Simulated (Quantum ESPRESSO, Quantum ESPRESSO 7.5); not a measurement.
## Complex bands of Mg2C (antifluorite type) under compression and tension

How does squeezing or stretching Mg2C (antifluorite type) change its quality as a tunnel barrier?

Calculated with Quantum ESPRESSO 7.5; plane-wave DFT, PBE, GBRV ultrasoft pseudopotentials.

The structure was built from a prototype and need not be the compound's stable phase.

## (1) Set-up

The structure is cubic, space group Fm-3m (No. 225). Conventional cell: a = 5.123 Å, b = 5.123 Å, c = 5.123 Å, α = 90.00°, β = 90.00°, γ = 90.00°. C has 8 Mg at 2.22 Å nearest. Nearest to Mg lie 4 C at 2.22 Å. Farther neighbours are not listed.

## (2) Ground state, a = 5.123 Å

pwcond needs a cell whose third axis lies along the current and stands perpendicular to the other two.

Input file a0.scf.in:

```
&control
  prefix = 'a0.scf'
  outdir = './out'
  pseudo_dir = './pseudo'
  calculation = 'scf'
  tprnfor = .true.
/
&system
  ibrav = 0
  nat = 6
  ntyp = 2
  ecutwfc = 40
  ecutrho = 200
  occupations = 'fixed'
  nbnd = 28
/
&electrons
  conv_thr = 1e-09
  mixing_beta = 0.6
  electron_maxstep = 120
/
ATOMIC_SPECIES
  C   12.0110  c_pbe_v1.2.uspp.F.UPF
  Mg  24.3050  mg_pbe_v1.4.uspp.F.UPF
CELL_PARAMETERS angstrom
  3.62250804001868 0.00000000000000 0.00000000000000
  0.00000000000000 3.62250804001868 0.00000000000000
  0.00000000000000 0.00000000000000 5.12300000000000
ATOMIC_POSITIONS crystal
  C   0.000000000000 0.000000000000 0.000000000000
  Mg  0.500000000000 0.000000000000 0.250000000000
  Mg  0.000000000000 0.500000000000 0.250000000000
  C   0.500000000000 0.500000000000 0.500000000000
  Mg  0.500000000000 0.000000000000 0.750000000000
  Mg  0.000000000000 0.500000000000 0.750000000000
K_POINTS automatic
  6 6 6 0 0 0
```

Run with:

```
$ OMP_NUM_THREADS=1 mpirun -n 4 pw.x -nk 4 -in a0.scf.in > a0.scf.out
```

The log of the run:

```text
Program PWSCF v.7.5 starts
[citation notice left out]

     Parallel version (MPI & OpenMP), running on       4 processor cores
     Number of MPI processes:                 4
     Threads/MPI process:                     1

     MPI processes distributed on     1 nodes
[...]
Current dimensions of program PWSCF are:
     Max number of different atomic species (ntypx) = 10
     Max number of k-points (npk) =  40000
     Max angular momentum in pseudopotentials (lmaxx) =  4
     Found identity + ( -0.5000 -0.5000 -0.5000) symmetry
     This is a supercell, fractional translations are disabled
     Message from routine setup:
     using ibrav=0 with symmetry is DISCOURAGED, use correct ibrav instead

     K-points division:     npool     =       4
     Subspace diagonalization in iterative solution of the eigenvalue problem:
     a serial algorithm will be used

     G-vector sticks info
     --------------------
     sticks:   dense  smooth     PW     G-vecs:    dense   smooth      PW
     Sum         749     593    185                21695    15567    2725

     Using Slab Decomposition

     bravais-lattice index     =            0
     lattice parameter (alat)  =       6.8455  a.u.
     unit-cell volume          =     453.6696 (a.u.)^3
     number of atoms/cell      =            6
     number of atomic types    =            2
     number of electrons       =        48.00
     number of Kohn-Sham states=           28
     kinetic-energy cutoff     =      40.0000  Ry
     charge density cutoff     =     200.0000  Ry
     scf convergence threshold =      1.0E-09
     mixing beta               =       0.6000
     number of iterations used =            8  plain     mixing
     Exchange-correlation=  SLA  PW   PBX  PBC
                           (   1   4   3   4   0   0   0)

     celldm(1)=   6.845548  celldm(2)=   0.000000  celldm(3)=   0.000000
     celldm(4)=   0.000000  celldm(5)=   0.000000  celldm(6)=   0.000000

     crystal axes: (cart. coord. in units of alat)
               a(1) = (   1.000000   0.000000   0.000000 )
               a(2) = (   0.000000   1.000000   0.000000 )
               a(3) = (   0.000000   0.000000   1.414214 )

     reciprocal axes: (cart. coord. in units 2 pi/alat)
               b(1) = (  1.000000  0.000000  0.000000 )
               b(2) = (  0.000000  1.000000  0.000000 )
               b(3) = (  0.000000  0.000000  0.707107 )

     PseudoPot. # 1 for C  read from file:
     ./pseudo/c_pbe_v1.2.uspp.F.UPF
     Pseudo is Ultrasoft + core correction, Zval =  4.0
     Generated by new atomic code, or converted to UPF format
     Using radial grid of  721 points,  4 beta functions with:
                l(1) =   0
                l(2) =   0
                l(3) =   1
                l(4) =   1
     Q(r) pseudized with  8 coefficients,  rinner =    1.100   1.100   1.100

     PseudoPot. # 2 for Mg read from file:
     ./pseudo/mg_pbe_v1.4.uspp.F.UPF
     Pseudo is Ultrasoft, Zval = 10.0
     Generated by new atomic code, or converted to UPF format
     Using radial grid of  821 points,  7 beta functions with:
                l(1) =   0
                l(2) =   0
                l(3) =   0
                l(4) =   1
                l(5) =   1
                l(6) =   2
                l(7) =   2
     Q(r) pseudized with  8 coefficients,  rinner =    1.200   1.200   1.200
                                                       1.200   1.200

     atomic species   valence    mass     pseudopotential
     C                 4.00    12.01100     C ( 1.00)
     Mg               10.00    24.30500     Mg( 1.00)

     16 Sym. Ops., with inversion, found

   Cartesian axes

     site n.     atom                  positions (alat units)
         1        C      tau(   1) = (   0.0000000   0.0000000   0.0000000  )
         2        Mg     tau(   2) = (   0.5000000   0.0000000   0.3535534  )
         3        Mg     tau(   3) = (   0.0000000   0.5000000   0.3535534  )
         4        C      tau(   4) = (   0.5000000   0.5000000   0.7071068  )
         5        Mg     tau(   5) = (   0.5000000   0.0000000   1.0606602  )
         6        Mg     tau(   6) = (   0.0000000   0.5000000   1.0606602  )

     number of k points=    40
                       cart. coord. in units 2pi/alat
        k(    1) = (   0.0000000   0.0000000   0.0000000), wk =   0.0092593
        k(    2) = (   0.0000000   0.0000000   0.1178511), wk =   0.0185185
        k(    3) = (   0.0000000   0.0000000   0.2357023), wk =   0.0185185
        k(    4) = (   0.0000000   0.0000000  -0.3535534), wk =   0.0092593
        k(    5) = (   0.0000000   0.1666667   0.0000000), wk =   0.0370370
        k(    6) = (   0.0000000   0.1666667   0.1178511), wk =   0.0740741
        k(    7) = (   0.0000000   0.1666667   0.2357023), wk =   0.0740741
        k(    8) = (   0.0000000   0.1666667  -0.3535534), wk =   0.0370370
        k(    9) = (   0.0000000   0.3333333   0.0000000), wk =   0.0370370
        k(   10) = (   0.0000000   0.3333333   0.1178511), wk =   0.0740741
[...]
k(   40) = (  -0.5000000  -0.5000000  -0.3535534), wk =   0.0092593

     Dense  grid:    21695 G-vectors     FFT dimensions: (  32,  32,  45)

     Smooth grid:    15567 G-vectors     FFT dimensions: (  27,  27,  40)

     Estimated max dynamical RAM per process >      45.63 MB

     Estimated total dynamical RAM >     166.64 MB

     Initial potential from superposition of free atoms

     starting charge      46.7990, renormalised to      48.0000
     Starting wfcs are   28 randomized atomic wfcs

     total cpu time spent up to now is        0.8 secs

     per-process dynamical memory:    31.8 Mb

     Self-consistent Calculation

     iteration #  1     ecut=    40.00 Ry     beta= 0.60
     Davidson diagonalization with overlap
     ethr =  1.00E-02,  avg # of iterations =  5.1

     total cpu time spent up to now is        1.4 secs

     total energy              =    -523.28060299 Ry
     estimated scf accuracy    <       2.09983225 Ry

     iteration #  2     ecut=    40.00 Ry     beta= 0.60
[...]
total energy              =    -523.95553017 Ry
     estimated scf accuracy    <       0.87986021 Ry

     iteration #  3     ecut=    40.00 Ry     beta= 0.60
[...]
total energy              =    -524.08787499 Ry
     estimated scf accuracy    <       0.01427302 Ry

     iteration #  4     ecut=    40.00 Ry     beta= 0.60
[...]
total energy              =    -524.08989664 Ry
     estimated scf accuracy    <       0.00178393 Ry

     iteration #  5     ecut=    40.00 Ry     beta= 0.60
[...]
total energy              =    -524.09024813 Ry
     estimated scf accuracy    <       0.00012822 Ry

     iteration #  6     ecut=    40.00 Ry     beta= 0.60
[...]
total energy              =    -524.09026637 Ry
     estimated scf accuracy    <       0.00000314 Ry

     iteration #  7     ecut=    40.00 Ry     beta= 0.60
[...]
total energy              =    -524.09026758 Ry
     estimated scf accuracy    <       0.00000084 Ry

     iteration #  8     ecut=    40.00 Ry     beta= 0.60
[...]
total energy              =    -524.09026743 Ry
     estimated scf accuracy    <       0.00000045 Ry

     iteration #  9     ecut=    40.00 Ry     beta= 0.60
[...]
total energy              =    -524.09026752 Ry
     estimated scf accuracy    <          1.3E-09 Ry

     iteration # 10     ecut=    40.00 Ry     beta= 0.60
[...]
End of self-consistent calculation

          k = 0.0000 0.0000 0.0000 (  1923 PWs)   bands (ev):

   -64.9862 -64.9665 -64.9475 -64.9292 -31.8661 -31.8390 -31.8390 -31.8149
   -31.8147 -31.8147 -31.6852 -31.6850 -31.6850 -31.6688 -31.6688 -31.6543
    -2.1907   0.3232   4.8723   7.6028   7.6028   9.1771   9.1773   9.1773
     9.9256  11.8360  14.3326  16.9366

          k = 0.0000 0.0000 0.1179 (  1931 PWs)   bands (ev):

   -64.9849 -64.9678 -64.9463 -64.9304 -31.8541 -31.8374 -31.8374 -31.8163
   -31.8163 -31.8042 -31.6975 -31.6839 -31.6839 -31.6699 -31.6699 -31.6651
    -2.0722   0.0578   5.1525   7.6841   7.6841   8.6295   9.0354   9.0354
    10.2578  12.4192  14.4693  16.7027

          k = 0.0000 0.0000 0.2357 (  1928 PWs)   bands (ev):

   -64.9813 -64.9714 -64.9430 -64.9338 -31.8329 -31.8329 -31.8212 -31.8208
   -31.8208 -31.7749 -31.7308 -31.6946 -31.6810 -31.6810 -31.6729 -31.6729
    -1.7273  -0.5425   5.8249   7.6489   7.9189   7.9189   8.6857   8.6857
    11.1943  13.1394  14.8616  16.1279

          k = 0.0000 0.0000-0.3536 (  1964 PWs)   bands (ev):

   -64.9764 -64.9764 -64.9384 -64.9384 -31.8269 -31.8269 -31.8269 -31.8269
   -31.7761 -31.7761 -31.7349 -31.7349 -31.6769 -31.6769 -31.6769 -31.6769
    -1.1915  -1.1915   6.6828   6.6828   8.2749   8.2749   8.2749   8.2749
    12.4736  12.4737  15.4517  15.4518

          k = 0.0000 0.1667 0.0000 (  1914 PWs)   bands (ev):

   -64.9835 -64.9640 -64.9501 -64.9317 -31.8626 -31.8302 -31.8287 -31.8182
   -31.8063 -31.8049 -31.6969 -31.6953 -31.6831 -31.6800 -31.6786 -31.6562
    -1.9561   0.3384   5.1289   6.4915   7.7632   8.0303   8.8789   9.1874
    10.8883  12.7838  15.2349  16.7867

          k = 0.0000 0.1667 0.1179 (  1931 PWs)   bands (ev):

   -64.9822 -64.9653 -64.9488 -64.9329 -31.8507 -31.8286 -31.8271 -31.8086
   -31.8066 -31.8065 -31.6967 -31.6943 -31.6942 -31.6811 -31.6797 -31.6672
    -1.8424   0.1167   5.1899   6.8216   7.4962   7.8398   9.0659   9.0660
    11.1519  13.0007  15.3417  16.7607

[...]
highest occupied, lowest unoccupied level (ev):     9.1874    9.9256

!    total energy              =    -524.09026752 Ry
     estimated scf accuracy    <          5.6E-10 Ry

     The total energy is the sum of the following terms:
     one-electron contribution =    -354.65037709 Ry
     hartree contribution      =     182.28905300 Ry
     xc contribution           =     -75.60513415 Ry
     ewald contribution        =    -276.12380929 Ry

     convergence has been achieved in  10 iterations

     Forces acting on atoms (cartesian axes, Ry/au):

     atom    1 type  1   force =     0.00000000    0.00000000    0.00000000
     atom    2 type  2   force =     0.00000000    0.00000000    0.00000532
     atom    3 type  2   force =     0.00000000    0.00000000    0.00000532
     atom    4 type  1   force =     0.00000000    0.00000000    0.00000000
     atom    5 type  2   force =     0.00000000    0.00000000   -0.00000532
     atom    6 type  2   force =     0.00000000    0.00000000   -0.00000532

     Total force =     0.000011     Total SCF correction =     0.000024
     SCF correction compared to forces is large: reduce conv_thr to get better values

[...]
=------------------------------------------------------------------------------=
   JOB DONE.
=------------------------------------------------------------------------------=
```

Run time: 6.2 s. Hardware: 4 MPI ranks of Intel Xeon 6975P-C (Granite Rapids), shared host; peak memory 0.36 GiB; 24 s of CPU time.

Read from the output:

| Quantity | Value |
| --- | --- |
| free energy | -7130.6113 eV |
| valence top, on the run's zero | 9.187 eV |
| conduction bottom, on the run's zero | 9.926 eV |
| gap by band count | 0.7382 eV |

[end of part 1 of 4]

[Logs are printed without paths, hosts, clocks, repeated set-up lines and the standing remarks that a program may print on its own settings, such as how far it seeks lower states.]

[Hosts, paths, dates, database ids (printed as entryN), source tags and the programs' standing remarks are cut or masked in the printed files.]

[Maps of the electrostatic potential energy from the unnamed code leave out the sawtooth potential of an applied field or a dipole correction, so their vacuum need not be flat; planar profiles and work functions include it.]
